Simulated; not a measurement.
# H2O on Al(100), hollow start, 2x2 cell: work function, bands and core levels, part 2 of 5

What would XPS and UPS show for H2O on Al(100), hollow start, 2x2 cell?

DFT, PBE, plane-wave PAW, default files, scalar-relativistic.

So far, work function, upper face (eV): step 2 (the clean face) 4.27.

## Step 3: Relaxing the atoms

System of this step: Al20H2O. The cell holds 23 atoms: 2 H, 1 O and 20 Al. Its edges and angles: a = 5.713 Å, b = 5.713 Å, c = 24.780 Å, α = 90.0°, β = 90.0°, γ = 90.0°. It derives from Al. How the cell was made: adsorbate; added: H2O; site: hollow; coverage 0.25 monolayer; cell: 2x2; on one face. Regions: ad, 3 atoms (2 H and 1 O); L1, 4 atoms (4 Al); L2, 4 atoms (4 Al); L3, 4 atoms (4 Al); rest, 8 atoms (8 Al). Vacuum lies along c.

The cut or typed positions aren't at rest, and spectra shift with geometry, so the relaxation comes first. 12 atoms are held to stand for the bulk. A dipole correction cancels the field between unlike faces.

input.yaml reads:

```yaml
crystal:
  lattice:
    - [5.713422792, 0.0, 0.0]
    - [0.0, 5.713422792, 0.0]
    - [0.0, 0.0, 24.78]
  atoms:
    - { symbol: H, position: [0.386376025, 0.337513215, 0.697336562] }
    - { symbol: H, position: [0.120227276, 0.337513215, 0.697336562] }
    - { symbol: O, position: [0.250158005, 0.25, 0.68724778] }
    - { symbol: Al, position: [0.0, 0.0, 0.628732849] }
    - { symbol: Al, position: [0.5, 0.0, 0.628732849] }
    - { symbol: Al, position: [0.0, 0.5, 0.628732849] }
    - { symbol: Al, position: [0.5, 0.5, 0.628732849] }
    - { symbol: Al, position: [0.25, 0.25, 0.547215496] }
    - { symbol: Al, position: [0.75, 0.25, 0.547215496] }
    - { symbol: Al, position: [0.25, 0.75, 0.547215496] }
    - { symbol: Al, position: [0.75, 0.75, 0.547215496] }
    - { symbol: Al, position: [0.0, 0.0, 0.465698144] }
    - { symbol: Al, position: [0.5, 0.0, 0.465698144] }
    - { symbol: Al, position: [0.0, 0.5, 0.465698144] }
    - { symbol: Al, position: [0.5, 0.5, 0.465698144] }
    - { symbol: Al, position: [0.25, 0.25, 0.384180791] }
    - { symbol: Al, position: [0.75, 0.25, 0.384180791] }
    - { symbol: Al, position: [0.25, 0.75, 0.384180791] }
    - { symbol: Al, position: [0.75, 0.75, 0.384180791] }
    - { symbol: Al, position: [0.0, 0.0, 0.302663438] }
    - { symbol: Al, position: [0.5, 0.0, 0.302663438] }
    - { symbol: Al, position: [0.0, 0.5, 0.302663438] }
    - { symbol: Al, position: [0.5, 0.5, 0.302663438] }
kpoints:
  mp_grid: { grid: [6, 6, 1] }
scf:
  occupations: { method: fermi_dirac, width: 0.05 }
  n_extra_bands: 17
hamiltonian:
  xc: pbe
  pseudopotentials: { kind: paw }
output:
  forces: true
  write_potential: true
  volumetric_format: []
efield:
  axis: 3
  dipole_correction: true
relax:
  f_tol: 0.03
  max_steps: 45
  constraints: [{ sites: [11, 12, 13, 14, 15, 16, 17, 18, 19, 20, 21, 22] }]
```

On the command line:

```console
$ dft run input.yaml --threads 4 --pin off --max-ram 12288MiB --backend cpu --events-out ev --progress --plain --runs-dir out
```

Numbers of over 12 decimals in the logs are rounded to 6 here.

What it wrote:

```text
[...]
Crystal: 23 atoms, lattice volume = 808.898 Å³
Basis set: ecut = 420 eV, 15903 PW (Γ), exchange–correlation on 80×80×360 points (8 copies of the dense FFT grid, shifted against one another)
Bands: 51, of which v1, the nominal top of the filled ones, is band 34 counted from 1 (33 counted from 0)
Symmetry: 1 space group operations
[...]
k-points: 20 of 36 (time reversal used)
[...]
SCF iter   1: F=—  HF=-11343.526860 eV  |F-HF|=—  |Δ(HF+E_count)|=         —  Δρ=2.13e-3  dr2=7.19e-2  ethr=1.77e-3  p=0.143 e·Å  D=3.20e-2 V/Å  ΔV_dip=-0.79 eV  dr2_dipole=4.77e-3  V_vac-E_F(+/−)=3.43/4.23 eV  ⟨swp⟩=10.3  Hψ=6198  notcnv=0  defer=17
[...]
SCF iter   6: F=-11343.512736 eV  HF=-11343.512736 eV  |F-HF|=4.81e-8  |Δ(HF+E_count)|=   1.28e-6  Δρ=4.63e-6  dr2=5.33e-7  ethr=2.38e-8  p=0.149 e·Å  D=3.34e-2 V/Å  ΔV_dip=-0.83 eV  dr2_dipole=7.41e-9  V_vac-E_F(+/−)=3.50/4.33 eV  ⟨swp⟩=11.2  Hψ=9046  notcnv=0
SCF 1 converged in 6 iterations: F = -11343.512736 eV  dr2 = 5.33e-7
[...]
relax step   1: F+E_penalty+E_count = -11343.51273560 eV  Δ(F+E_penalty+E_count) = +0.000e0 eV  max|allowed force component| = 3.004e0 eV/Å  Δτ_max = 0.0000 Å  (6 SCF iters, dr2 threshold 2.25e-5 eV, accepted)
[...]
SCF iter   5: F=-11344.474202 eV  HF=-11344.474226 eV  |F-HF|=2.49e-5  |Δ(HF+E_count)|=   1.62e-5  Δρ=4.41e-5  dr2=4.09e-5  ethr=1.47e-7  p=0.133 e·Å  D=2.96e-2 V/Å  ΔV_dip=-0.73 eV  dr2_dipole=1.04e-6  V_vac-E_F(+/−)=3.61/4.34 eV  ⟨swp⟩=12.8  Hψ=10068  notcnv=0
SCF 2 converged in 5 iterations: F = -11344.474202 eV  dr2 = 4.09e-5
[...]
relax step   2: F+E_penalty+E_count = -11344.47420163 eV  Δ(F+E_penalty+E_count) = -9.615e-1 eV  max|allowed force component| = 9.512e-1 eV/Å  Δτ_max = 0.1945 Å  (5 SCF iters, dr2 threshold 1.00e-4 eV, accepted)
SCF iter   1: F=—  HF=-11344.788587 eV  |F-HF|=—  |Δ(HF+E_count)|=         —  Δρ=7.35e-3  dr2=2.25e-1  ethr=2.17e-3  p=0.133 e·Å  D=2.96e-2 V/Å  ΔV_dip=-0.73 eV  dr2_dipole=5.01e-2  V_vac-E_F(+/−)=3.62/4.36 eV  ⟨swp⟩=3.6  Hψ=3045  notcnv=0  defer=51
[...]
SCF iter   5: F=-11344.747433 eV  HF=-11344.747438 eV  |F-HF|=5.16e-6  |Δ(HF+E_count)|=   1.65e-5  Δρ=2.88e-5  dr2=1.40e-5  ethr=8.32e-8  p=0.079 e·Å  D=1.78e-2 V/Å  ΔV_dip=-0.44 eV  dr2_dipole=1.48e-6  V_vac-E_F(+/−)=3.90/4.34 eV  ⟨swp⟩=14.1  Hψ=10354  notcnv=0
SCF 3 converged in 5 iterations: F = -11344.747433 eV  dr2 = 1.40e-5
[...]
relax step   3: F+E_penalty+E_count = -11344.74743273 eV  Δ(F+E_penalty+E_count) = -2.732e-1 eV  max|allowed force component| = 9.913e-1 eV/Å  Δτ_max = 0.1950 Å  (5 SCF iters, dr2 threshold 5.66e-5 eV, accepted)
[... from here on, the SCF cycles and remarks between the steps are left out ...]
relax step   4: F+E_penalty+E_count = -11344.91216492 eV  Δ(F+E_penalty+E_count) = -1.647e-1 eV  max|allowed force component| = 1.186e0 eV/Å  Δτ_max = 0.1999 Å  (5 SCF iters, dr2 threshold 9.85e-5 eV, accepted)
relax step   5: F+E_penalty+E_count = -11345.09134897 eV  Δ(F+E_penalty+E_count) = -1.792e-1 eV  max|allowed force component| = 8.555e-1 eV/Å  Δτ_max = 0.2000 Å  (5 SCF iters, dr2 threshold 1.00e-4 eV, accepted)
relax step   6: F+E_penalty+E_count = -11345.21410095 eV  Δ(F+E_penalty+E_count) = -1.228e-1 eV  max|allowed force component| = 5.643e-1 eV/Å  Δτ_max = 0.1963 Å  (5 SCF iters, dr2 threshold 1.00e-4 eV, accepted)
relax step   7: F+E_penalty+E_count = -11345.30596672 eV  Δ(F+E_penalty+E_count) = -9.187e-2 eV  max|allowed force component| = 1.936e-1 eV/Å  Δτ_max = 0.1948 Å  (5 SCF iters, dr2 threshold 1.00e-4 eV, accepted)
relax step   8: F+E_penalty+E_count = -11345.36795504 eV  Δ(F+E_penalty+E_count) = -6.199e-2 eV  max|allowed force component| = 1.370e-1 eV/Å  Δτ_max = 0.1954 Å  (6 SCF iters, dr2 threshold 4.41e-6 eV, accepted)
relax step   9: F+E_penalty+E_count = -11345.40662417 eV  Δ(F+E_penalty+E_count) = -3.867e-2 eV  max|allowed force component| = 8.602e-2 eV/Å  Δτ_max = 0.1964 Å  (7 SCF iters, dr2 threshold 2.21e-6 eV, accepted)
relax step  10: F+E_penalty+E_count = -11345.42838229 eV  Δ(F+E_penalty+E_count) = -2.176e-2 eV  max|allowed force component| = 8.553e-2 eV/Å  Δτ_max = 0.1963 Å  (7 SCF iters, dr2 threshold 2.92e-6 eV, accepted)
relax step  11: F+E_penalty+E_count = -11345.43920821 eV  Δ(F+E_penalty+E_count) = -1.083e-2 eV  max|allowed force component| = 2.718e-1 eV/Å  Δτ_max = 0.1953 Å  (7 SCF iters, dr2 threshold 2.88e-6 eV, accepted)
relax step  12: F+E_penalty+E_count = -11345.44603437 eV  Δ(F+E_penalty+E_count) = -6.826e-3 eV  max|allowed force component| = 1.881e-1 eV/Å  Δτ_max = 0.1941 Å  (5 SCF iters, dr2 threshold 7.30e-5 eV, accepted)
relax step  13: F+E_penalty+E_count = -11345.45039603 eV  Δ(F+E_penalty+E_count) = -4.362e-3 eV  max|allowed force component| = 3.185e-1 eV/Å  Δτ_max = 0.1986 Å  (6 SCF iters, dr2 threshold 1.70e-5 eV, accepted)
relax step  14: F+E_penalty+E_count = -11345.41426269 eV  Δ(F+E_penalty+E_count) = +3.613e-2 eV  max|allowed force component| = 1.559e0 eV/Å  Δτ_max = 0.1950 Å  (6 SCF iters, dr2 threshold 4.86e-5 eV, rejected (line search))
relax step  15: F+E_penalty+E_count = -11345.45699377 eV  Δ(F+E_penalty+E_count) = -6.598e-3 eV  max|allowed force component| = 1.996e-1 eV/Å  Δτ_max = 0.0975 Å  (7 SCF iters, accepted)
relax step  16: F+E_penalty+E_count = -11345.46338406 eV  Δ(F+E_penalty+E_count) = -6.390e-3 eV  max|allowed force component| = 2.052e-1 eV/Å  Δτ_max = 0.0953 Å  (5 SCF iters, dr2 threshold 1.56e-5 eV, accepted)
relax step  17: F+E_penalty+E_count = -11345.46853892 eV  Δ(F+E_penalty+E_count) = -5.155e-3 eV  max|allowed force component| = 4.067e-1 eV/Å  Δτ_max = 0.1463 Å  (5 SCF iters, dr2 threshold 1.65e-5 eV, accepted)
relax step  18: F+E_penalty+E_count = -11345.47304515 eV  Δ(F+E_penalty+E_count) = -4.506e-3 eV  max|allowed force component| = 2.782e-1 eV/Å  Δτ_max = 0.0668 Å  (4 SCF iters, dr2 threshold 1.00e-4 eV, accepted)
relax step  19: F+E_penalty+E_count = -11345.47900984 eV  Δ(F+E_penalty+E_count) = -5.965e-3 eV  max|allowed force component| = 2.466e-1 eV/Å  Δτ_max = 0.1960 Å  (5 SCF iters, dr2 threshold 3.62e-5 eV, accepted)
relax step  20: F+E_penalty+E_count = -11345.48750877 eV  Δ(F+E_penalty+E_count) = -8.499e-3 eV  max|allowed force component| = 1.197e-1 eV/Å  Δτ_max = 0.1966 Å  (5 SCF iters, dr2 threshold 2.85e-5 eV, accepted)
[...]
relax step  30: F+E_penalty+E_count = -11345.57991943 eV  Δ(F+E_penalty+E_count) = +2.186e-4 eV  max|allowed force component| = 7.879e-2 eV/Å  Δτ_max = 0.0814 Å  (7 SCF iters, rejected (line search))
relax step  31: F+E_penalty+E_count = -11345.58103994 eV  Δ(F+E_penalty+E_count) = -9.019e-4 eV  max|allowed force component| = 2.988e-2 eV/Å  Δτ_max = 0.0407 Å  (6 SCF iters, accepted)
relax step  32: F+E_penalty+E_count = -11345.58173591 eV  Δ(F+E_penalty+E_count) = -6.960e-4 eV  max|allowed force component| = 5.457e-2 eV/Å  Δτ_max = 0.0488 Å  (6 SCF iters, accepted)
relax step  33: F+E_penalty+E_count = -11345.58188008 eV  Δ(F+E_penalty+E_count) = -1.442e-4 eV  max|allowed force component| = 1.332e-1 eV/Å  Δτ_max = 0.0732 Å  (5 SCF iters, dr2 threshold 9.97e-7 eV, accepted)
relax step  34: F+E_penalty+E_count = -11345.58257195 eV  Δ(F+E_penalty+E_count) = -6.919e-4 eV  max|allowed force component| = 3.420e-2 eV/Å  Δτ_max = 0.0191 Å  (3 SCF iters, dr2 threshold 1.77e-5 eV, accepted)
relax step  35: F+E_penalty+E_count = -11345.58300859 eV  Δ(F+E_penalty+E_count) = -4.366e-4 eV  max|allowed force component| = 1.286e-2 eV/Å  Δτ_max = 0.0426 Å  (6 SCF iters, accepted)
relax step  36: F+E_penalty+E_count = -11345.58050296 eV  Δ(F+E_penalty+E_count) = +2.506e-3 eV  max|allowed force component| = 3.735e-1 eV/Å  Δτ_max = 0.1970 Å  (7 SCF iters, rejected (line search))
relax step  37: F+E_penalty+E_count = -11345.58339942 eV  Δ(F+E_penalty+E_count) = -3.908e-4 eV  max|allowed force component| = 1.101e-1 eV/Å  Δτ_max = 0.0964 Å  (6 SCF iters, accepted)
relax step  38: F+E_penalty+E_count = -11345.58387796 eV  Δ(F+E_penalty+E_count) = -4.785e-4 eV  max|allowed force component| = 7.398e-2 eV/Å  Δτ_max = 0.0493 Å  (5 SCF iters, dr2 threshold 1.71e-6 eV, accepted)
relax step  39: F+E_penalty+E_count = -11345.58427912 eV  Δ(F+E_penalty+E_count) = -4.012e-4 eV  max|allowed force component| = 4.770e-2 eV/Å  Δτ_max = 0.0743 Å  (5 SCF iters, dr2 threshold 2.47e-6 eV, accepted)
relax step  40: F+E_penalty+E_count = -11345.58448522 eV  Δ(F+E_penalty+E_count) = -2.061e-4 eV  max|allowed force component| = 4.732e-2 eV/Å  Δτ_max = 0.0522 Å  (5 SCF iters, dr2 threshold 9.46e-7 eV, accepted)
relax step  41: F+E_penalty+E_count = -11345.58457046 eV  Δ(F+E_penalty+E_count) = -8.525e-5 eV  max|allowed force component| = 3.506e-2 eV/Å  Δτ_max = 0.0348 Å  (4 SCF iters, dr2 threshold 9.31e-7 eV, accepted)
relax step  42: F+E_penalty+E_count = -11345.58461256 eV  Δ(F+E_penalty+E_count) = -4.210e-5 eV  max|allowed force component| = 3.143e-2 eV/Å  Δτ_max = 0.0260 Å  (5 SCF iters, accepted)
SCF iter   1: F=—  HF=-11345.583749 eV  |F-HF|=—  |Δ(HF+E_count)|=         —  Δρ=2.06e-4  dr2=1.18e-4  ethr=1.82e-6  p=0.180 e·Å  D=4.03e-2 V/Å  ΔV_dip=-1.00 eV  dr2_dipole=6.35e-7  V_vac-E_F(+/−)=3.33/4.33 eV  ⟨swp⟩=3.0  Hψ=2344  notcnv=0  defer=69
[...]
SCF iter   5: F=-11345.584640 eV  HF=-11345.584640 eV  |F-HF|=2.69e-9  |Δ(HF+E_count)|=   8.92e-9  Δρ=7.06e-7  dr2=6.48e-9  ethr=1.47e-10  p=0.180 e·Å  D=4.03e-2 V/Å  ΔV_dip=-1.00 eV  dr2_dipole=4.54e-10  V_vac-E_F(+/−)=3.33/4.33 eV  ⟨swp⟩=11.0  Hψ=7681  notcnv=0
SCF 43 converged in 5 iterations: F = -11345.584640 eV  dr2 = 6.48e-9
relax step  43: F+E_penalty+E_count = -11345.58463987 eV  Δ(F+E_penalty+E_count) = -2.731e-5 eV  max|allowed force component| = 5.324e-3 eV/Å  Δτ_max = 0.0070 Å  (5 SCF iters, accepted)
NSCF: frozen V_eff on 20 k-points
[...]
WARN: The output density's exchange-correlation potential varies sharply where the density is thin. Do not read a vacuum level from v_tot or v_xc, or from such a field of the output density. On a cell that repeats whose density bears no net charge and no dipole along the vacuum's axis use v_es (v_loc + v_h of the components); under efield.dipole_correction with no amplitude use v_es + v_field, which holds any externa [...]
SCF converged after 5 iterations
Free energy (F): -11345.584640 eV
[...]
Internal energy: -11345.490851 eV  (E = F + TS)
E sigma→0 (E₀):  -11345.537745 eV
Entropy (-TS):   -0.093789 eV (-4.078 meV/atom)
Fermi energy:    1.179432 eV
Dipole field:    D = 0.040303 V/Å  (p = 0.180165 e·Å, saw-weighted, corrected)
Work function:   Φ+ = 3.3264 eV   Φ− = 4.3251 eV
[...]
--- Forces (eV/Å), atoms counted from 1 ---
  atom   1  H      0.00376373     0.00342456    -0.00054485
  atom   2  H     -0.00008346    -0.00289567     0.00098061
  atom   3  O     -0.00532359    -0.00174815     0.00223388
  atom   4  Al     0.00051072     0.00053933     0.00256362
  atom   5  Al     0.00096945     0.00031614    -0.00474578
  atom   6  Al    -0.00021689     0.00004249     0.00181995
  atom   7  Al     0.00027090    -0.00048727     0.00081477
  atom   8  Al     0.00127039    -0.00138465    -0.00071971
  atom   9  Al    -0.00104874    -0.00144738    -0.00061217
  atom  10  Al     0.00128253     0.00118750    -0.00028509
  atom  11  Al    -0.00124719     0.00130539    -0.00005163
  atom  12  Al     0.03300443     0.02384181    -0.04958023
  atom  13  Al    -0.01955808     0.02073997     0.04146743
  atom  14  Al     0.01353879    -0.01412264    -0.00079812
  atom  15  Al    -0.02214711    -0.03434434    -0.04946859
  atom  16  Al    -0.00319813     0.00333460     0.14818025
  atom  17  Al    -0.00055131     0.01368005     0.14540917
  atom  18  Al    -0.01372326     0.00053736     0.14545698
  atom  19  Al     0.00888758    -0.00872239     0.14827217
  atom  20  Al     0.00101981    -0.00561191    -0.14184291
  atom  21  Al    -0.00122088     0.00123740    -0.11791924
  atom  22  Al    -0.00166498     0.00160131    -0.12883280
  atom  23  Al     0.00547538    -0.00100853    -0.14178804
  max |Σ_I F_I| component: 1.50e-5 eV/Å
--- Band table (eV; the first three rows and the last of 20) ---
  k-point 0: bands = [... 30 lower, -0.0529, 0.0327, 0.6927, 0.8765, 0.8807, 1.1389, 1.1400, 1.4356, ... 13 higher]
  k-point 1: bands = [... 30 lower, 0.1738, 0.3088, 0.6897, 0.9924, 1.0608, 1.4072, 1.6981, 1.9179, ... 13 higher]
  k-point 2: bands = [... 30 lower, -0.2052, 0.6083, 0.8684, 1.0126, 1.1418, 1.7827, 2.2925, 2.3887, ... 13 higher]
  k-point 19: bands = [... 30 lower, 1.1606, 1.5337, 1.5397, 1.5440, 1.5993, 1.6272, 2.1565, 2.1629, ... 13 higher]
--- Relaxed structure (43 steps of the walk, 39 accepted, 0 SCFs on fresh bases) ---
  F+E_penalty+E_count = -11345.58463987 eV   max|allowed force component| = 5.324e-3 eV/Å
  atoms:
    - { symbol: H, position: [0.475968, 0.219485, 0.724326] }
    - { symbol: H, position: [0.282262, 0.028721, 0.724376] }
    - { symbol: O, position: [0.452964, 0.049112, 0.721747] }
    - { symbol: Al, position: [-0.010009, -0.00293336, 0.628419] }
    - { symbol: Al, position: [0.498267, 0.00208506, 0.634819] }
    - { symbol: Al, position: [0.00146291, 0.498443, 0.630508] }
    - { symbol: Al, position: [0.502804, 0.510678, 0.628414] }
    - { symbol: Al, position: [0.250720, 0.249375, 0.548177] }
    - { symbol: Al, position: [0.749163, 0.250562, 0.547200] }
    - { symbol: Al, position: [0.249486, 0.750888, 0.547151] }
    - { symbol: Al, position: [0.750462, 0.749620, 0.546305] }
    - { symbol: Al, position: [0.0, 0.0, 0.465698144] }
    - { symbol: Al, position: [0.500000, 0.0, 0.465698144] }
    - { symbol: Al, position: [0.0, 0.500000, 0.465698144] }
    - { symbol: Al, position: [0.500000, 0.500000, 0.465698144] }
    - { symbol: Al, position: [0.250000, 0.250000, 0.384180791] }
    - { symbol: Al, position: [0.75, 0.250000, 0.384180791] }
    - { symbol: Al, position: [0.250000, 0.75, 0.384180791] }
    - { symbol: Al, position: [0.75, 0.75, 0.384180791] }
    - { symbol: Al, position: [0.0, 0.0, 0.302663438] }
    - { symbol: Al, position: [0.500000, 0.0, 0.302663438] }
    - { symbol: Al, position: [0.0, 0.500000, 0.302663438] }
    - { symbol: Al, position: [0.500000, 0.500000, 0.302663438] }
```

Run time: 9.9 min. Hardware: 4 threads of AMD EPYC 7R32 (Zen 2), shared host; peak memory 1.8 GiB.

Relaxation path (22 of 43):

| step | energy less that of the first step (eV) | largest force component (eV/Å) |
| --- | --- | --- |
| 1 | 0.0000 | 3.0044 |
| 3 | -1.2347 | 0.9913 |
| 5 | -1.5786 | 0.8555 |
| 7 | -1.7932 | 0.1936 |
| 9 | -1.8939 | 0.0860 |
| 11 | -1.9265 | 0.2718 |
| 13 | -1.9377 | 0.3185 |
| 15 | -1.9443 | 0.1996 |
| 17 | -1.9558 | 0.4067 |
| 19 | -1.9663 | 0.2466 |
| 21 | -1.9802 | 0.2443 |
| 23 | -2.0009 | 0.0505 |
| 25 | -2.0342 | 0.0961 |
| 27 | -2.0629 | 0.1747 |
| 29 | -2.0674 | 0.0516 |
| 31 | -2.0683 | 0.0299 |
| 33 | -2.0691 | 0.1332 |
| 35 | -2.0703 | 0.0129 |
| 37 | -2.0707 | 0.1101 |
| 39 | -2.0715 | 0.0477 |
| 41 | -2.0718 | 0.0351 |
| 43 | -2.0719 | 0.0053 |

Relaxation steps 14, 28, 30, 36 were tried and not accepted.

The atoms that moved most (Å):

```csv
atom,dx,dy,dz,length
H2,0.926,-1.764,0.670,2.102
O3,1.159,-1.148,0.855,1.841
H1,0.512,-0.674,0.669,1.079
Al5,-0.010,0.012,0.151,0.152
Al7,0.016,0.061,-0.008,0.064
Al4,-0.057,-0.017,-0.008,0.060
Al6,0.008,-0.009,0.044,0.046
Al8,0.004,-0.004,0.024,0.024
```

This step gave:

| Quantity | Value |
| --- | --- |
| free energy | -11345.5846 eV |
| energy at zero smearing | -11345.5377 eV |
| smearing term TS | 0.09379 eV |
| Fermi energy | 1.179 eV |
| symmetry operations | 1 |
| work function, upper face | 3.326 eV |
| work function, lower face | 4.325 eV |

The relaxation ends 90 meV an atom lower, with a largest force component of 0.0053 eV/Å on the free atoms. Between step 2 and this run (23 atoms) the value for the work function, upper face moves from 4.27 eV to 3.33 eV (-22 %).

(Continued in part 3 of 5.)

[Logs are printed without paths, hosts, clocks, repeated set-up lines and the standing remarks that a program may print on its own settings, such as how far it seeks lower states.]

[Hosts, paths, dates, database ids (printed as entryN), source tags and the programs' standing remarks are cut or masked in the printed files.]

[Maps of the electrostatic potential energy from the program leave out the sawtooth potential of an applied field or a dipole correction, so their vacuum need not be flat; work functions include it.]
